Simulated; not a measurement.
# Si on Pb(111): change of the work function, part 3 of 5

How does Si on the fcc site change the work function of Pb(111) as the layer fills?

Plane-wave DFT, PBE, built-in PAW (the session's first sound run).

So far, work function, upper face (eV): step 2 (the clean slab) 3.75; step 3 (37 atoms, coverage 0.111 ML, cell 3x3) 4.15.

### Step 4. The covered slab, k-mesh 5×5×1, coverage 0.25 ML

System of this step: Si/Pb(111). The cell holds 17 atoms: 16 Pb and 1 Si. Cell: a = 7.000 Å, b = 7.000 Å, c = 28.470 Å, α = 90.0°, β = 90.0°, γ = 60.0°. Vacuum lies along c.

Another coverage, to see how the dipoles act on each other as their distance changes.

The input, input.yaml:

```yaml
crystal:
  lattice:
    - [7.0003571338, 1.0e-10, 0.0]
    - [3.5001785668, 6.0624871134, 0.0]
    - [0.0, 0.0, 28.4704941664]
  atoms:
    - { symbol: Pb, position: [0.0, 0.0, 0.316116747] }
    - { symbol: Pb, position: [0.1666666667, 0.1666666667, 0.4164972959] }
    - { symbol: Pb, position: [0.3333333333, 0.3333333333, 0.5222009591] }
    - { symbol: Pb, position: [0.0, 0.0, 0.6210695261] }
    - { symbol: Pb, position: [0.0, 0.5, 0.316116747] }
    - { symbol: Pb, position: [0.1666666667, 0.6666666667, 0.4164972959] }
    - { symbol: Pb, position: [0.3333333333, 0.8333333333, 0.5222009591] }
    - { symbol: Pb, position: [0.0, 0.5, 0.6210695261] }
    - { symbol: Pb, position: [0.5, 0.0, 0.316116747] }
    - { symbol: Pb, position: [0.6666666667, 0.1666666667, 0.4164972959] }
    - { symbol: Pb, position: [0.8333333333, 0.3333333333, 0.5222009591] }
    - { symbol: Pb, position: [0.5, 0.0, 0.6210695261] }
    - { symbol: Pb, position: [0.5, 0.5, 0.316116747] }
    - { symbol: Pb, position: [0.6666666667, 0.6666666667, 0.4164972959] }
    - { symbol: Pb, position: [0.8333333333, 0.8333333333, 0.5222009591] }
    - { symbol: Pb, position: [0.5, 0.5, 0.6210695261] }
    - { symbol: Si, position: [0.1666666667, 0.1666666667, 0.683883253] }
kpoints:
  mp_grid: { grid: [5, 5, 1] }
hamiltonian:
  xc: pbe
scf:
  occupations: { method: fermi_dirac, width: 0.1 }
  convergence: { dr2_threshold: 1.0e-08 }
efield:
  axis: 3
  dipole_correction: true
  ramp_position: 0.97
  ramp_width: 0.06
relax:
  f_tol: 0.02
  max_steps: 60
  constraints: [{ sites: [0, 1, 4, 5, 8, 9, 12, 13] }]
output:
  bader: true
  dos: { projected: true, e_range: [-8, 4] }
  write_potential: true
  write_density: true
  volumetric_format: npy
  elf: true
```

Command:

```sh
dft run input.yaml --threads 4 --pin off --max-ram 12288MiB --backend cpu --events-out ev --progress --plain --runs-dir out
```

Numbers of over 12 decimals in the logs are rounded to 6 here.

The program printed:

```text
[...]
Crystal: 17 atoms, lattice volume = 1208.276 Å³
Basis set: ecut = 420 eV, 23633 PW (Γ), exchange–correlation on 96×96×384 points (8 copies of the dense FFT grid, shifted against one another)
Bands: 137, of which v1, the nominal top of the filled ones, is band 114 counted from 1 (113 counted from 0)
Symmetry: 6 space group operations
[...]
k-points: 5 of 25 (time reversal used)
[...]
SCF iter   1: F=—  HF=-191135.420838 eV  |F-HF|=—  |Δ(HF+E_count)|=         —  Δρ=1.86e-3  dr2=1.53e0  ethr=1.77e-3  p=-0.142 e·Å  D=-2.12e-2 V/Å  ΔV_dip=0.60 eV  dr2_dipole=8.83e-1  V_vac-E_F(+/−)=4.39/3.78 eV  ⟨swp⟩=9.2  Hψ=2989  notcnv=0  defer=1
[...]
SCF iter   8: F=-191135.379756 eV  HF=-191135.379756 eV  |F-HF|=2.30e-8  |Δ(HF+E_count)|=   1.54e-8  Δρ=4.95e-7  dr2=4.87e-9  ethr=4.39e-12  p=-0.176 e·Å  D=-2.64e-2 V/Å  ΔV_dip=0.75 eV  dr2_dipole=1.18e-11  V_vac-E_F(+/−)=4.55/3.80 eV  ⟨swp⟩=14.4  Hψ=6251  notcnv=0
SCF 1 converged in 8 iterations: F = -191135.379756 eV  dr2 = 4.87e-9
[...]
relax step   1: F+E_penalty+E_count = -191135.37975628 eV  Δ(F+E_penalty+E_count) = +0.000e0 eV  max|allowed force component| = 7.634e-1 eV/Å  Δτ_max = 0.0000 Å  (8 SCF iters, accepted)
[...]
SCF iter   8: F=-191135.462111 eV  HF=-191135.462111 eV  |F-HF|=1.00e-8  |Δ(HF+E_count)|=   4.54e-8  Δρ=3.46e-7  dr2=2.46e-9  ethr=4.39e-12  p=-0.182 e·Å  D=-2.73e-2 V/Å  ΔV_dip=0.78 eV  dr2_dipole=1.07e-10  V_vac-E_F(+/−)=4.56/3.78 eV  ⟨swp⟩=13.2  Hψ=5179  notcnv=0
SCF 2 converged in 8 iterations: F = -191135.462111 eV  dr2 = 2.46e-9
relax step   2: F+E_penalty+E_count = -191135.46211062 eV  Δ(F+E_penalty+E_count) = -8.235e-2 eV  max|allowed force component| = 1.746e-1 eV/Å  Δτ_max = 0.1612 Å  (8 SCF iters, accepted)
SCF iter   1: F=—  HF=-191135.473062 eV  |F-HF|=—  |Δ(HF+E_count)|=         —  Δρ=3.82e-4  dr2=2.23e-3  ethr=1.38e-5  p=-0.182 e·Å  D=-2.73e-2 V/Å  ΔV_dip=0.78 eV  dr2_dipole=5.87e-5  V_vac-E_F(+/−)=4.56/3.78 eV  ⟨swp⟩=3.4  Hψ=1733  notcnv=0  defer=14
[...]
SCF iter   7: F=-191135.473031 eV  HF=-191135.473031 eV  |F-HF|=8.88e-9  |Δ(HF+E_count)|=   7.93e-8  Δρ=4.99e-7  dr2=4.28e-9  ethr=4.39e-12  p=-0.185 e·Å  D=-2.77e-2 V/Å  ΔV_dip=0.79 eV  dr2_dipole=3.03e-11  V_vac-E_F(+/−)=4.56/3.78 eV  ⟨swp⟩=14.6  Hψ=5388  notcnv=0
SCF 3 converged in 7 iterations: F = -191135.473031 eV  dr2 = 4.28e-9
relax step   3: F+E_penalty+E_count = -191135.47303121 eV  Δ(F+E_penalty+E_count) = -1.092e-2 eV  max|allowed force component| = 6.281e-2 eV/Å  Δτ_max = 0.0548 Å  (7 SCF iters, accepted)
[...]
relax step   4: F+E_penalty+E_count = -191135.47492446 eV  Δ(F+E_penalty+E_count) = -1.893e-3 eV  max|allowed force component| = 6.062e-2 eV/Å  Δτ_max = 0.0459 Å  (7 SCF iters, accepted)
[...]
relax step   5: F+E_penalty+E_count = -191135.47689191 eV  Δ(F+E_penalty+E_count) = -1.967e-3 eV  max|allowed force component| = 1.874e-2 eV/Å  Δτ_max = 0.0410 Å  (7 SCF iters, accepted)
SCF iter   1: F=—  HF=-191135.476803 eV  |F-HF|=—  |Δ(HF+E_count)|=         —  Δρ=5.54e-5  dr2=1.74e-4  ethr=4.56e-7  p=-0.188 e·Å  D=-2.82e-2 V/Å  ΔV_dip=0.80 eV  dr2_dipole=4.83e-5  V_vac-E_F(+/−)=4.58/3.77 eV  ⟨swp⟩=3.2  Hψ=1619  notcnv=0  defer=14
[...]
SCF iter   6: F=-191135.477080 eV  HF=-191135.477080 eV  |F-HF|=3.99e-9  |Δ(HF+E_count)|=   1.24e-8  Δρ=2.64e-7  dr2=1.50e-9  ethr=4.39e-12  p=-0.189 e·Å  D=-2.83e-2 V/Å  ΔV_dip=0.81 eV  dr2_dipole=4.29e-11  V_vac-E_F(+/−)=4.58/3.77 eV  ⟨swp⟩=13.0  Hψ=5256  notcnv=0
SCF 6 converged in 6 iterations: F = -191135.477080 eV  dr2 = 1.50e-9
relax step   6: F+E_penalty+E_count = -191135.47707974 eV  Δ(F+E_penalty+E_count) = -1.878e-4 eV  max|allowed force component| = 1.748e-3 eV/Å  Δτ_max = 0.0162 Å  (6 SCF iters, accepted)
[...]
WARN: The input density's exchange-correlation potential varies sharply where the density is thin. Do not read a vacuum level from v_tot or v_xc, or from such a field of the output density. On a cell that repeats whose density bears no net charge and no dipole along the vacuum's axis use v_es (v_loc + v_h of the components); under efield.dipole_correction with no amplitude use v_es + v_field, which holds any external [...]
SCF converged after 6 iterations
Free energy (F): -191135.477080 eV
[...]
Internal energy: -191135.145700 eV  (E = F + TS)
E sigma→0 (E₀):  -191135.311390 eV
Entropy (-TS):   -0.331380 eV (-19.493 meV/atom)
Fermi energy:    2.059172 eV
Dipole field:    D = -0.028301 V/Å  (p = -0.188975 e·Å, saw-weighted, corrected)
Work function:   Φ+ = 4.5773 eV   Φ− = 3.7715 eV
[...]
--- Forces (eV/Å), atoms counted from 1 ---
  atom   1  Pb     0.01863103     0.01075663     0.09243584
  atom   2  Pb    -0.00000000     0.00000000    -0.09459704
  atom   3  Pb     0.00059688     0.00034461     0.00089407
  atom   4  Pb    -0.00151386    -0.00087403     0.00088410
  atom   5  Pb     0.00000000    -0.02151326     0.09243584
  atom   6  Pb     0.00170145    -0.00098233    -0.07138071
  atom   7  Pb     0.00000000    -0.00068922     0.00089407
  atom   8  Pb    -0.00000000     0.00174805     0.00088410
  atom   9  Pb    -0.01863103     0.01075663     0.09243584
  atom  10  Pb    -0.00000000     0.00196466    -0.07138071
  atom  11  Pb    -0.00059688     0.00034461     0.00089407
  atom  12  Pb     0.00151386    -0.00087403     0.00088410
  atom  13  Pb     0.00000000    -0.00000000     0.02873760
  atom  14  Pb    -0.00170145    -0.00098233    -0.07138071
  atom  15  Pb    -0.00000000     0.00000000    -0.00016203
  atom  16  Pb    -0.00000000     0.00000000    -0.00155114
  atom  17  Si    -0.00000000     0.00000000    -0.00093343
  max |Σ_I F_I| component: 6.15e-6 eV/Å
--- Band table (eV; the first three rows and the last of 5) ---
  k-point 0: bands = [... 110 lower, 0.8103, 1.7308, 1.7308, 2.8252, 2.9531, 3.1207, 3.1207, 3.2096, ... 19 higher]
  k-point 1: bands = [... 110 lower, 0.8982, 1.4876, 1.6307, 2.1588, 2.6099, 2.8626, 3.1601, 3.4394, ... 19 higher]
  k-point 2: bands = [... 110 lower, 1.4279, 1.5647, 1.7659, 2.0289, 2.0552, 2.5356, 2.5744, 2.7782, ... 19 higher]
  k-point 4: bands = [... 110 lower, 1.5332, 1.7885, 1.9425, 2.0174, 2.1186, 2.1916, 2.5114, 2.5174, ... 19 higher]
--- Relaxed structure (6 steps of the walk, 6 accepted, 0 SCFs on fresh bases) ---
  F+E_penalty+E_count = -191135.47707974 eV   max|allowed force component| = 1.748e-3 eV/Å
  atoms:
    - { symbol: Pb, position: [-1.7959490104491815e-17, -1.7959490104491818e-17, 0.316117] }
    - { symbol: Pb, position: [0.166667, 0.166667, 0.4164972959] }
    - { symbol: Pb, position: [0.334274, 0.334274, 0.523881] }
    - { symbol: Pb, position: [-0.00141427, -0.00141427, 0.625332] }
    - { symbol: Pb, position: [-8.326672684688674e-17, 0.500000, 0.316117] }
    - { symbol: Pb, position: [0.166667, 0.666667, 0.4164972959] }
    - { symbol: Pb, position: [0.334274, 0.831451, 0.523881] }
    - { symbol: Pb, position: [-0.00141427, 0.502829, 0.625332] }
    - { symbol: Pb, position: [0.500000, -1.7959490104895715e-17, 0.316117] }
    - { symbol: Pb, position: [0.666667, 0.166667, 0.4164972959] }
    - { symbol: Pb, position: [0.831451, 0.334274, 0.523881] }
    - { symbol: Pb, position: [0.502829, -0.00141427, 0.625332] }
    - { symbol: Pb, position: [0.500000, 0.500000, 0.316117] }
    - { symbol: Pb, position: [0.666667, 0.666667, 0.4164972959] }
    - { symbol: Pb, position: [0.833333, 0.833333, 0.516814] }
    - { symbol: Pb, position: [0.500000, 0.500000, 0.622758] }
    - { symbol: Si, position: [0.166667, 0.166667, 0.691771] }
--- Bader charges: 17 sites ---
  site symbol  charge [e]  shift [e]
     0     Pb     -0.0074     0.0000
     1     Pb      0.0303     0.0000
     2     Pb     -0.0135     0.0000
     3     Pb      0.0083     0.0004
     4     Pb     -0.0074     0.0000
     5     Pb     -0.0036     0.0000
     6     Pb     -0.0135     0.0000
     7     Pb      0.0084     0.0004
     8     Pb     -0.0074     0.0000
     9     Pb     -0.0036     0.0000
    10     Pb     -0.0135     0.0000
    11     Pb      0.0083     0.0004
    12     Pb      0.0138     0.0000
    13     Pb     -0.0036     0.0000
    14     Pb      0.0967     0.0000
    15     Pb      0.0741     0.0000
    16     Si     -0.1667     0.0012
  estimated error of the sums over rays = 2.2e-4 e
```

Wall time 2.8 min (4 threads of Arm Neoverse V1, shared host); peak memory 3.5 GiB; 11 min of CPU time.

The steps of the relaxation:

| step | energy less that of the first step (eV) | largest force component (eV/Å) |
| --- | --- | --- |
| 1 | 0.0000 | 0.7634 |
| 2 | -0.0824 | 0.1746 |
| 3 | -0.0933 | 0.0628 |
| 4 | -0.0952 | 0.0606 |
| 5 | -0.0971 | 0.0187 |
| 6 | -0.0973 | 0.0017 |

Forces are held to the 6 operations that the run works with; a distortion that breaks them can't arise in this run.

The atoms that moved most (Å):

| atom | dx | dy | dz | length |
| --- | --- | --- | --- | --- |
| Si17 | 0.000 | 0.000 | 0.225 | 0.225 |
| Pb15 | 0.000 | 0.000 | -0.153 | 0.153 |
| Pb4 | -0.015 | -0.009 | 0.121 | 0.123 |
| Pb12 | 0.015 | -0.009 | 0.121 | 0.123 |
| Pb8 | 0.000 | 0.017 | 0.121 | 0.123 |
| Pb11 | -0.010 | 0.006 | 0.048 | 0.049 |
| Pb7 | 0.000 | -0.011 | 0.048 | 0.049 |
| Pb3 | 0.010 | 0.006 | 0.048 | 0.049 |

Final coordinates:

```xyz
17
Lattice="7.0004 0.0000 0.0000 3.5002 6.0625 0.0000 0.0000 0.0000 28.4705" Properties=species:S:1:pos:R:3
Pb    0.0000    0.0000    9.0000
Pb    1.7501    1.0104   11.8579
Pb    3.5101    2.0265   14.9152
Pb   -0.0149   -0.0086   17.8035
Pb    1.7501    3.0312    9.0000
Pb    3.5002    4.0417   11.8579
Pb    5.2503    5.0407   14.9152
Pb    1.7501    3.0484   17.8035
Pb    3.5002    0.0000    9.0000
Pb    5.2503    1.0104   11.8579
Pb    6.9905    2.0265   14.9152
Pb    3.5150   -0.0086   17.8035
Pb    5.2503    3.0312    9.0000
Pb    7.0004    4.0417   11.8579
Pb    8.7504    5.0521   14.7139
Pb    5.2503    3.0312   17.7302
Si    1.7501    1.0104   19.6951
```

Numbers from this step:

```yaml
energy_at_zero_smearing: -191135.3114 eV
work_function_upper_face: 4.577 eV
work_function_lower_face: 3.772 eV
dipole_along_the_normal: -0.1890 e·Å
step_between_the_vacuum_levels: 0.8058 eV
```

The density of states has structure finer than the step of the table below, so its rows give means over 0.25 eV, whole bins alone (the curve runs from -8 to 1.98 eV). Peaks (eV: height): -7.850: 22.8, -7.220: 26.8, -2.080: 23.1, -0.030: 26.1, 0.450: 42.8, 1.680: 22.3, 1.890: 21.9.

The density of states by energy, zero at the Fermi level; means over each step:

| energy (eV) | density of states (states/eV a cell) |
| --- | --- |
| -7.75 | 10.9 |
| -7.50 | 8.33 |
| -7.25 | 14.6 |
| -7.00 | 9.05 |
| -6.75 | 5.56 |
| -6.50 | 0 |
| -6.25 | 0 |
| -6.00 | 0.00428 |
| -5.75 | 1.04 |
| -5.50 | 3.52 |
| -5.25 | 3.93 |
| -5.00 | 0 |
| -4.75 | 0 |
| -4.50 | 0 |
| -4.25 | 0 |
| -4.00 | 0 |
| -3.75 | 0.193 |
| -3.50 | 2.15 |
| -3.25 | 3.15 |
| -3.00 | 4.90 |
| -2.75 | 8.05 |
| -2.50 | 13.5 |
| -2.25 | 11.5 |
| -2.00 | 15.0 |
| -1.75 | 12.4 |
| -1.50 | 9.85 |
| -1.25 | 11.6 |
| -1.00 | 7.19 |
| -0.75 | 7.78 |
| -0.50 | 13.5 |
| -0.25 | 9.13 |
| 0.00 | 13.4 |
| 0.25 | 4.86 |
| 0.50 | 13.2 |
| 0.75 | 10.0 |
| 1.00 | 8.78 |
| 1.25 | 12.3 |
| 1.50 | 13.5 |
| 1.75 | 10.5 |

Projected DOS per atom over height of the atomic layer and energy from the Fermi level. Layers: Pb4 Pb4 Pb4 Pb4 Si from below.

Values in states/eV, 22 rows by 5 columns, each cell a mean:
```
0.80 0.72 0.68 0.57 0.46
0.95 0.71 0.80 0.66 0.58
0.63 0.47 0.48 0.48 0.72
0.54 0.41 0.45 0.49 0.60
0.67 0.58 0.47 0.47 0.82
0.62 0.40 0.69 0.78 1.93
0.54 0.39 0.31 0.50 0.72
0.64 0.60 0.56 0.56 0.56
0.86 0.84 0.79 0.78 0.63
0.65 0.86 0.82 0.63 0.51
0.43 0.52 0.51 0.43 0.31
0.15 0.26 0.27 0.14 0.06
0.03 0.06 0.06 0.03 0.01
0.00 0.00 0.00 0.00 0.00
0.00 0.00 0.00 0.00 0.00
0.00 0.00 0.00 0.00 0.00
0.00 0.01 0.08 0.41 2.12
0.00 0.00 0.00 0.02 0.09
0.00 0.00 0.00 0.00 0.00
0.68 0.71 0.63 0.44 0.12
0.81 0.68 0.75 0.74 0.22
0.69 0.60 0.61 0.72 0.18
```
Columns: height of the atomic layer (Å) from 9 to 19.7 (not evenly spaced); rows upwards: energy from the Fermi level (eV) from -7.96 to 1.95.

ELF in the ca plane at fractional y = 0.167, with atoms of Pb and Si within 0.2 Å of it. It is the smooth field of the valence electrons, not physical close to the nuclei.

Ten even steps from '0' (0.00) to '9' (0.95), each cell a mean:
```
22222211233443322233333456776531000000000000
22222211233443322333333333333210000000000000
22333321233333322333333221111000000000000000
23344432123333222233332210000000000000000000
33322443222222111222222100000000000000000000
34100243222221111112221100000000000000000000
34100243222221111112221100000000000000000000
34312343222222111122222100000000000000000000
23444432123333222233332210000000000000000000
22333321233333322333333221110000000000000000
22222211233443322333333333332210000000000000
22222211233443322333333456665431000000000000
23333321123333322223334678888753100000000000
23433432122332211122345778999874200000000000
34201343211221111112346546899975210000000000
33100243211111111112345437899985310000000000
34200343211221111112346546899985310000000000
33433432122222211122345777999874210000000000
23334331123333222223334678998753100000000000
```
Columns run along c (16.0 Å, from fractional 0.38 to 0.94 of the cell), rows up along a (7.0 Å). Atoms in or near the plane, at fractional coordinates: Pb at (0.42, 0.17), Pb at (0.42, 0.67), Si at (0.69, 0.17).

Valence density in the ca plane at fractional y = 0.167, with atoms of Pb and Si within 0.2 Å of it. It is the smooth field of the valence electrons, not physical close to the nuclei.

Ten steps, logarithmic in the rise over the least value, from '0' (0.00 × 1e0 e/Å³) to '9' (8.66 × 1e0 e/Å³), each cell a mean:
```
11222111123343211233432221110000000000000000
11111111123443221234432110000000000000000000
11222211123333211233332100000000000000000000
23455321112222111122221100000000000000000000
24677632111111111112111000000000000000000000
35899742111111100111110000000000000000000000
35899742111111100111110000000000000000000000
24788642111111111111111000000000000000000000
23455421112222111122221000000000000000000000
12232211122333211223332100000000000000000000
11111111123443221234432110000000000000000000
11122111123443211234432211100000000000000000
12333321112332211123332222211000000000000000
23566531111222111112223333321000000000000000
25798742111111111111223332332100000000000000
36899742111111100111223311332100000000000000
35899742111111110111223322332100000000000000
24576532111221111112223333321000000000000000
12344321112332211123332232211000000000000000
```
Columns run along c (16.0 Å, from fractional 0.38 to 0.94 of the cell), rows up along a (7.0 Å). Atoms in or near the plane, at fractional coordinates: Pb at (0.42, 0.17), Pb at (0.42, 0.67), Si at (0.69, 0.17).

Electrostatic potential energy in the ca plane at fractional y = 0.167, with atoms of Pb and Si within 0.2 Å of it. With pseudopotentials it is smooth inside the atoms' cores, unlike the true potential.

Values in eV, 10 rows by 16 columns, each cell a mean:
```
  4   2   4   0  -9   1  -1  -8   2   5   6   6   6   6   6   6
  1  -6   2   2  -4   2   1  -4   4   6   6   6   6   6   6   6
-16 -34  -8   4   3   4   4   3   5   6   6   6   6   6   6   6
-20 -30 -12   4   4   5   5   4   5   6   6   6   6   6   6   6
 -5 -21  -1   3   0   3   2   0   4   6   6   6   6   6   6   6
  4   2   4   0 -10   1  -1  -8   3   6   6   6   6   6   6   6
  1  -6   2   2  -4   2   1  -3   1   0   5   6   6   6   6   6
-16 -34  -8   4   3   5   4   2 -16 -26   3   6   6   6   6   6
-20 -30 -12   4   4   5   5   3 -22 -33   2   6   6   6   6   6
 -5 -21  -1   3   0   3   2   0  -4  -8   5   6   6   6   6   6
```
Columns run along c (16.0 Å, from fractional 0.38 to 0.94 of the cell; values clipped at the 3rd and 97th percentile), rows up along a (7.0 Å). Atoms in or near the plane, at fractional coordinates: Pb at (0.42, 0.17), Pb at (0.42, 0.67), Si at (0.69, 0.17).

The relaxation took 6 steps and lowered the energy by 0.097 eV; the largest force on the free atoms ends at 0.0017 eV/Å.

By hand: a sheet of dipoles makes a step −p/(ε₀A) in the electron's potential. With e/ε₀ = 180.95 V·Å, p = -0.1890 e·Å and A = 42.44 Å², that is −180.95 × (-0.1890) / 42.44 = +0.806 eV, and the two vacuum levels of the run differ by +0.806 eV.

The covered face has 4.58 eV, +0.83 eV against the clean one; the bare back face has moved by +0.03 eV, a measure of how thin the slab is.

(Continued in part 4 of 5.)

[Logs are printed without paths, hosts, clocks, repeated set-up lines and the standing remarks that a program may print on its own settings, such as how far it seeks lower states.]

[Hosts, paths, dates, database ids (printed as entryN), source tags and the programs' standing remarks are cut or masked in the printed files.]

[Maps of the electrostatic potential energy from the program leave out the sawtooth potential of an applied field or a dipole correction, so their vacuum need not be flat; planar profiles and work functions include it.]

[The density of states shown here was stored with 400 of the rows of the run's finer table, so its peaks can read low, often by over a quarter, or be missed, and its means over a window can be off by a tenth or more.]
